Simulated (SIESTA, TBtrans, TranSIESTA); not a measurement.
# Transport through 11 atomic layers of Si(001), Si-terminated, between Al(100) leads (relaxed at zero bias, lead layers held)

Aim: how much does the transmission of 11 atomic layers of Si(001), Si-terminated, between Al(100) leads (relaxed at zero bias, lead layers held) hang on the level of theory, and what does each level cost? The current runs along the third cell vector; the first and last atoms are layers of the leads.

Method: PBE, numerical atomic orbitals (DZP), PseudoDojo norm-conserving files converted to PSML; other levels are named step by step, in the first sound run; inputs show where later runs differ, in SIESTA 5.4.2, TranSIESTA 5.4.2 and TBtrans 5.4.2.

## Step 1: The starting structure

The cell holds 37 atoms: 26 Al and 11 Si. Its edges and angles: a = 4.040 Å, b = 4.040 Å, c = 39.959 Å, α = 90.0°, β = 90.0°, γ = 90.0°. Regions: left electrode layer, 8 atoms (8 Al); scattering region, 21 atoms (10 Al and 11 Si); right electrode layer, 8 atoms (8 Al). The structure's axis is c.

## Step 2: Relaxation with the leads held

Contact distances set the coupling to the leads, so they are relaxed before any transport step; the lead layers are held so that they stay copies of the electrode cell.

Contents of RELAX.fdf:

```
SystemLabel RELAX
NumberOfAtoms 37
NumberOfSpecies 2
%block ChemicalSpeciesLabel
  1 13 Al
  2 14 Si
%endblock ChemicalSpeciesLabel
LatticeConstant 1.0 Ang
%block LatticeVectors
  4.040000 0.000000 0.000000
  0.000000 4.040000 0.000000
  0.000000 0.000000 39.959286
%endblock LatticeVectors
AtomicCoordinatesFormat Ang
%block AtomicCoordinatesAndAtomicSpecies
  0.000000 0.000000 1.010000 1
  2.020000 2.020000 1.010000 1
  2.020000 0.000000 3.030000 1
  0.000000 2.020000 3.030000 1
  0.000000 0.000000 5.050000 1
  2.020000 2.020000 5.050000 1
  2.020000 0.000000 7.070000 1
  0.000000 2.020000 7.070000 1
  0.000000 0.000000 9.090000 1
  2.020000 2.020000 9.090000 1
  2.020000 0.000000 11.110000 1
  0.000000 2.020000 11.110000 1
  0.000000 0.000000 12.405994 2
  2.020000 0.000000 13.718724 2
  2.020000 2.020000 15.031454 2
  0.000000 2.020000 16.344183 2
  0.000000 0.000000 17.656913 2
  2.020000 0.000000 18.969643 2
  2.020000 2.020000 20.282373 2
  0.000000 2.020000 21.595103 2
  0.000000 0.000000 22.907833 2
  2.020000 0.000000 24.220563 2
  2.020000 2.020000 25.533293 2
  2.020000 0.000000 26.829286 1
  0.000000 2.020000 26.829286 1
  0.000000 0.000000 28.849286 1
  2.020000 2.020000 28.849286 1
  2.020000 0.000000 30.869286 1
  0.000000 2.020000 30.869286 1
  0.000000 0.000000 32.889286 1
  2.020000 2.020000 32.889286 1
  2.020000 0.000000 34.909286 1
  0.000000 2.020000 34.909286 1
  0.000000 0.000000 36.929286 1
  2.020000 2.020000 36.929286 1
  2.020000 0.000000 38.949286 1
  0.000000 2.020000 38.949286 1
%endblock AtomicCoordinatesAndAtomicSpecies
XC.Functional GGA
XC.Authors PBE
PAO.BasisSize DZP
PAO.EnergyShift 0.01 Ry
PAO.SplitNorm 0.15
Mesh.Cutoff 250 Ry
ElectronicTemperature 800 K
Spin non-polarized
MaxSCFIterations 70
SCF.MustConverge true
SCF.DM.Tolerance 0.001
SCF.H.Tolerance 0.01 eV
SCF.Mixer.Method Pulay
SCF.Mixer.Weight 0.05
SCF.Mixer.History 10
WriteMullikenPop 1
%block kgrid.MonkhorstPack
  4 0 0 0.0
  0 4 0 0.0
  0 0 1 0.0
%endblock kgrid.MonkhorstPack
Diag.ParallelOverK true
MD.TypeOfRun Broyden
MD.Steps 16
MD.MaxForceTol 0.08 eV/Ang
MD.MaxDispl 0.15 Ang
Geometry.Must.Converge false
WriteForces true
WriteMDXmol true
%block Geometry.Constraints
  atom [1 -- 8]
  atom [30 -- 37]
%endblock Geometry.Constraints
```

Command:

```
OMP_NUM_THREADS=1 mpirun -n 4 siesta RELAX.fdf > relax.out
```

The program printed:

```text
[set-up: chosen lines alone; mixer, timer, moment and ruler lines and repeats of a warning are left out throughout]
                           *  WELCOME TO SIESTA  *
reinit: Reading from file RELAX.fdf
reinit: System Label: RELAX
%block PAO.Basis                 # Define Basis set
# WARNING: This information might be incomplete!
Al                    2                    # Species label, number of l-shells
 n=3   0   2                         # n, l, Nzeta
   6.130      4.449
   1.000      1.000
 n=3   1   2 P   1                   # n, l, Nzeta, Polarization, NzetaPol
   7.969      5.883
   1.000      1.000
Si                    2                    # Species label, number of l-shells
 n=3   0   2                         # n, l, Nzeta
   5.392      3.847
   1.000      1.000
 n=3   1   2 P   1                   # n, l, Nzeta, Polarization, NzetaPol
   6.844      4.952
   1.000      1.000
%endblock PAO.Basis
siesta: System type = bulk
initatomlists: Number of atoms, orbitals, and projectors:     37   481   666
redata: Spin configuration                          = none
redata: Mesh Cutoff                                 =   250.0000 Ry
redata: Max. number of SCF Iter                     =       70
Total number of electrons:   122.000000
siesta: k-grid: Number of k-points = 11
  [ 1 -- 8 ]
  [ 30 -- 37 ]
                        Begin Broyden opt. move =      0
Attempting to read DM from file... Failed...
InitMesh: MESH = 40 x 40 x 384 = 614400
InitMesh: Mesh cutoff (required, used) =   250.000   255.228 Ry
[...]
iscf     Eharris(eV)        E_KS(eV)     FreeEng(eV)     dDmax    Ef(eV) dHmax(eV)
   scf:    1    -2793.373294    -2891.505118    -2891.680732  1.734650 -4.667631 18.775766
   scf:    2    -2397.116152    -2752.003472    -2752.199722  0.044181 -4.449921 86.064796
   scf:    3    -2872.868061    -2898.189364    -2898.370557  0.032844 -4.586511  8.261077
   scf:    4    -2899.637749    -2899.293503    -2899.475937  0.005584 -4.576849  1.664580
   scf:    5    -2899.195772    -2899.357449    -2899.542737  0.005874 -4.560539  1.858387
   scf:    6    -2899.389150    -2899.412330    -2899.596036  0.000984 -4.567952  0.488899
   scf:    7    -2899.421900    -2899.420127    -2899.603711  0.001831 -4.567820  0.702308
   scf:    8    -2899.492424    -2899.466662    -2899.650819  0.007728 -4.562010  0.226357
   scf:    9    -2899.495424    -2899.483851    -2899.667803  0.007632 -4.561455  0.236372
   scf:   10    -2899.486530    -2899.486329    -2899.670375  0.005160 -4.560776  0.420068
   scf:   11    -2899.480907    -2899.487763    -2899.672243  0.001041 -4.558531  0.334376
   scf:   12    -2899.491504    -2899.490294    -2899.674509  0.001226 -4.559594  0.046141
[... 121 or more further cycles, with the geometry moves between them ...]
   scf:    3   -25223.846719    -1732.153278    -1732.388344 17.269768 -4.801612225.124969
   scf:    4    -3211.274386    -2746.563605    -2746.735748  0.105275 -4.746504 83.966222
   scf:    5    -2937.119520    -2895.232935    -2895.419400  0.034149 -4.616769 15.401430
   scf:    6    -2888.141941    -2898.465413    -2898.658070  0.023352 -4.589910  9.567075
   scf:    7    -2900.188087    -2900.495953    -2900.689221  0.009390 -4.599008  0.986863
   scf:    8    -2899.459147    -2900.120196    -2900.312612  0.005056 -4.600940  4.211090
   scf:    9    -2900.651530    -2900.479655    -2900.672899  0.003515 -4.599649  1.367280
   scf:   10    -2900.034469    -2900.404054    -2900.597954  0.003335 -4.595800  2.278986
   scf:   11    -2900.559542    -2900.504448    -2900.698170  0.001316 -4.597256  0.851998
   scf:   12    -2900.499791    -2900.518191    -2900.711675  0.001080 -4.598593  0.351029
   scf:   13    -2900.520718    -2900.520895    -2900.714445  0.000363 -4.598351  0.010018
   scf:   14    -2900.520916    -2900.520909    -2900.714454  0.000162 -4.598503  0.005930
SCF Convergence by DM+H criterion
max |DM_out - DM_in|         :     0.0001615787
max |H_out - H_in|      (eV) :     0.0059300198
SCF cycle converged after 14 iterations
[...]
siesta: E_KS(eV) =            -2900.5209
[...]
Max    0.072610    constrained
[...]
outcoor: Relaxed atomic coordinates (Ang):
[...]
siesta: Final energy (eV):
siesta:  Band Struct. =   -1134.410459
siesta:       Kinetic =    1055.612895
siesta:       Hartree =     122.212668
siesta:         Edftu =       0.000000
siesta:       Eso     =       0.000000
siesta:    Ext. field =       0.000000
siesta:         Exch. =   -1058.736529
siesta:         Corr. =    -168.588275
siesta:     Bulk bias =       0.000000
siesta:   Exch.-corr. =   -1227.324804
siesta:  Ion-electron =   -1185.293019
siesta:       Ion-ion =   -1665.728649
siesta:       Ekinion =       0.000000
siesta: D3 dispersion =       0.000000
siesta:         Total =   -2900.520909
siesta:         Fermi =      -4.598503
[...]
WARNING: BASIS_ENTHALPY and BASIS_HARRIS_ENTHALPY files are deprecated. They will be removed in future releases.
[...]
Job completed
Job completed
```

Elapsed: 12 min, on 4 MPI ranks of Arm Neoverse V2, shared host; peak memory 1.7 GiB.

Step by step:

```tsv
step	energy less that of the first step (eV)
1	0.0000
2	-0.4170
3	-0.8977
4	-0.9055
5	-0.9827
6	-0.9971
7	-1.0145
8	-1.0204
```

The atoms that moved most (Å):

```tsv
atom	dx	dy	dz	length
Al24	0.000	0.000	0.217	0.217
Al11	0.000	0.000	-0.215	0.215
Si13	0.000	0.000	0.168	0.168
Si23	0.000	0.000	-0.166	0.166
Al27	0.000	0.000	0.165	0.165
Al9	0.000	0.000	-0.153	0.153
Si14	0.000	0.000	0.132	0.132
Si22	0.000	0.000	-0.131	0.131
```

The relaxed structure:

```cif
data_structure
_symmetry_space_group_name_H-M 'P 1'
_symmetry_Int_Tables_number 1
_cell_length_a 4.0400
_cell_length_b 4.0400
_cell_length_c 39.9593
_cell_angle_alpha 90.000
_cell_angle_beta 90.000
_cell_angle_gamma 90.000
_cell_volume 652.20
loop_
_atom_site_label
_atom_site_type_symbol
_atom_site_fract_x
_atom_site_fract_y
_atom_site_fract_z
_atom_site_occupancy
Al1 Al 0.00000 0.00000 0.02528 1
Al2 Al 0.50000 0.50000 0.02528 1
Al3 Al 0.50000 0.00000 0.07583 1
Al4 Al 0.00000 0.50000 0.07583 1
Al5 Al 0.00000 0.00000 0.12638 1
Al6 Al 0.50000 0.50000 0.12638 1
Al7 Al 0.50000 0.00000 0.17693 1
Al8 Al 0.00000 0.50000 0.17693 1
Al9 Al 0.00000 0.00000 0.22366 1
Al10 Al 0.50000 0.50000 0.22611 1
Al11 Al 0.50000 0.00000 0.27265 1
Al12 Al 0.00000 0.50000 0.27519 1
Si13 Si 0.00000 0.00000 0.31467 1
Si14 Si 0.50000 0.00000 0.34662 1
Si15 Si 0.50000 0.50000 0.37840 1
Si16 Si 0.00000 0.50000 0.41044 1
Si17 Si 0.00000 0.00000 0.44264 1
Si18 Si 0.50000 0.00000 0.47473 1
Si19 Si 0.50000 0.50000 0.50681 1
Si20 Si 0.00000 0.50000 0.53900 1
Si21 Si 0.00000 0.00000 0.57105 1
Si22 Si 0.50000 0.00000 0.60285 1
Si23 Si 0.50000 0.50000 0.63484 1
Al24 Al 0.50000 0.00000 0.67685 1
Al25 Al 0.00000 0.50000 0.67432 1
Al26 Al 0.00000 0.00000 0.72357 1
Al27 Al 0.50000 0.50000 0.72609 1
Al28 Al 0.50000 0.00000 0.77321 1
Al29 Al 0.00000 0.50000 0.77395 1
Al30 Al 0.00000 0.00000 0.82307 1
Al31 Al 0.50000 0.50000 0.82307 1
Al32 Al 0.50000 0.00000 0.87362 1
Al33 Al 0.00000 0.50000 0.87362 1
Al34 Al 0.00000 0.00000 0.92417 1
Al35 Al 0.50000 0.50000 0.92417 1
Al36 Al 0.50000 0.00000 0.97472 1
Al37 Al 0.00000 0.50000 0.97472 1
```

Numbers from this step:

- free energy: -2900.7145 eV
- Fermi energy: -4.599 eV
- orbitals: 481
- largest force component on a free atom: 0.07261 eV/Å
- geometry steps: 9

The path lists 8 of the run's 9 geometries; the energy of the last one is missing from the table. From the first geometry to the last the energy changes by -1.03 eV.

## Step 3: One principal layer of the lead

This step: PBE, numerical atomic orbitals (DZP), PseudoDojo norm-conserving files converted to PSML; periodic bulk run (SIESTA 5.4.2).

System of this step: principal layer of the lead. Symmetry: Fm-3m, No. 225, cubic system. The conventional cell has a = 4.040 Å, b = 4.040 Å, c = 4.040 Å, α = 90.00°, β = 90.00°, γ = 90.00°. Nearest to Al lie 12 Al at 2.86 Å.

First the electrode alone: a periodic run of one principal layer, saved for the self-energies. Its Fermi level is the reference for all that follows.

Contents of ELEC.fdf:

```
SystemLabel ELEC
NumberOfAtoms 8
NumberOfSpecies 2
%block ChemicalSpeciesLabel
  1 13 Al
  2 14 Si
%endblock ChemicalSpeciesLabel
LatticeConstant 1.0 Ang
%block LatticeVectors
  4.040000 0.000000 0.000000
  0.000000 4.040000 0.000000
  0.000000 0.000000 8.080000
%endblock LatticeVectors
AtomicCoordinatesFormat Ang
%block AtomicCoordinatesAndAtomicSpecies
  0.000000 0.000000 1.010000 1
  2.020000 2.020000 1.010000 1
  2.020000 0.000000 3.030000 1
  0.000000 2.020000 3.030000 1
  0.000000 0.000000 5.050000 1
  2.020000 2.020000 5.050000 1
  2.020000 0.000000 7.070000 1
  0.000000 2.020000 7.070000 1
%endblock AtomicCoordinatesAndAtomicSpecies
XC.Functional GGA
XC.Authors PBE
PAO.BasisSize DZP
PAO.EnergyShift 0.01 Ry
PAO.SplitNorm 0.15
Mesh.Cutoff 250 Ry
ElectronicTemperature 300 K
Spin non-polarized
MaxSCFIterations 200
SCF.MustConverge true
SCF.DM.Tolerance 0.0001
SCF.H.Tolerance 0.001 eV
SCF.Mixer.Method Pulay
SCF.Mixer.Weight 0.05
SCF.Mixer.History 10
WriteMullikenPop 1
%block kgrid.MonkhorstPack
  6 0 0 0.0
  0 6 0 0.0
  0 0 12 0.0
%endblock kgrid.MonkhorstPack
Diag.ParallelOverK true
TS.HS.Save true
TS.DE.Save true
```

Command:

```
OMP_NUM_THREADS=1 mpirun -n 4 siesta ELEC.fdf > dzp.lead.out
```

The program printed:

```text
[set-up: chosen lines alone; mixer, timer, moment and ruler lines and repeats of a warning are left out throughout]
                           *  WELCOME TO SIESTA  *
reinit: Reading from file ELEC.fdf
reinit: System Label: ELEC
%block PAO.Basis                 # Define Basis set
# WARNING: This information might be incomplete!
Al                    2                    # Species label, number of l-shells
 n=3   0   2                         # n, l, Nzeta
   6.130      4.449
   1.000      1.000
 n=3   1   2 P   1                   # n, l, Nzeta, Polarization, NzetaPol
   7.969      5.883
   1.000      1.000
Si                    2                    # Species label, number of l-shells
 n=3   0   2                         # n, l, Nzeta
   5.392      3.847
   1.000      1.000
 n=3   1   2 P   1                   # n, l, Nzeta, Polarization, NzetaPol
   6.844      4.952
   1.000      1.000
%endblock PAO.Basis
siesta: System type = bulk
initatomlists: Number of atoms, orbitals, and projectors:      8   104   144
redata: Spin configuration                          = none
redata: Mesh Cutoff                                 =   250.0000 Ry
redata: Max. number of SCF Iter                     =      200
Total number of electrons:    24.000000
siesta: k-grid: Number of k-points = 240
Attempting to read DM from file... Failed...
InitMesh: MESH = 40 x 40 x 80 = 128000
InitMesh: Mesh cutoff (required, used) =   250.000   270.931 Ry
[...]
iscf     Eharris(eV)        E_KS(eV)     FreeEng(eV)     dDmax    Ef(eV) dHmax(eV)
   scf:    1     -481.147453     -503.927967     -503.934784  1.649032 -4.636095  0.067310
   scf:    2     -503.929776     -503.928872     -503.935675  0.001825 -4.638046  0.063763
   scf:    3     -503.944680     -503.936961     -503.943513  0.031350 -4.674438  0.000718
   scf:    4     -503.936961     -503.936961     -503.943513  0.000088 -4.674454  0.000393
SCF Convergence by DM+H criterion
max |DM_out - DM_in|         :     0.0000877021
max |H_out - H_in|      (eV) :     0.0003925627
SCF cycle converged after 4 iterations
[...]
siesta: E_KS(eV) =             -503.9370
[...]
Max    0.000000    constrained
[...]
siesta: Final energy (eV):
siesta:  Band Struct. =    -218.886643
siesta:       Kinetic =     184.733382
siesta:       Hartree =       0.758934
siesta:         Edftu =       0.000000
siesta:       Eso     =       0.000000
siesta:    Ext. field =       0.000000
siesta:         Exch. =    -201.165648
siesta:         Corr. =     -34.619771
siesta:     Bulk bias =       0.000000
siesta:   Exch.-corr. =    -235.785420
siesta:  Ion-electron =    -168.999287
siesta:       Ion-ion =    -284.644571
siesta:       Ekinion =       0.000000
siesta: D3 dispersion =       0.000000
siesta:         Total =    -503.936961
siesta:         Fermi =      -4.674454
[...]
WARNING: BASIS_ENTHALPY and BASIS_HARRIS_ENTHALPY files are deprecated. They will be removed in future releases.
[...]
Mulliken Atomic Populations:
Atom #   charge [q] valence [e]  Species
     1     0.000000    3.000000  Al
     2     0.000000    3.000000  Al
     3     0.000000    3.000000  Al
     4    -0.000000    3.000000  Al
     5     0.000000    3.000000  Al
     6    -0.000000    3.000000  Al
     7    -0.000000    3.000000  Al
     8    -0.000000    3.000000  Al
--------------------
 Total     0.000000
[...]
Job completed
Job completed
```

Elapsed: 12 s, on 4 MPI ranks; peak memory 0.86 GiB.

This step gave:

* free energy: -503.9435 eV
* Fermi energy: -4.674 eV
* orbitals: 104
* largest coupling past the next principal layer: 0 eV

SIESTA lists orbital radii in bohr. The longest on the lead's atoms, 7.97 bohr, is 4.22 Å, so two such orbitals overlap up to 8.43 Å; the nearest atoms of layers two apart are 10.30 Å apart. The projectors of the pseudopotentials let the Hamiltonian reach a little farther than the overlap.

The open system couples each principal layer to its neighbours alone. The stored Hamiltonian has no element past the next layer.

[end of part 1 of 4]

[Logs are printed without paths, hosts, clocks, repeated set-up lines and the standing remarks that a program may print on its own settings, such as how far it seeks lower states.]

[Hosts, paths, dates, database ids (printed as entryN), source tags and the programs' standing remarks are cut or masked in the printed files.]

[The hand estimate by Mott's formula is printed only where it lies within 25 % of the full integral.]
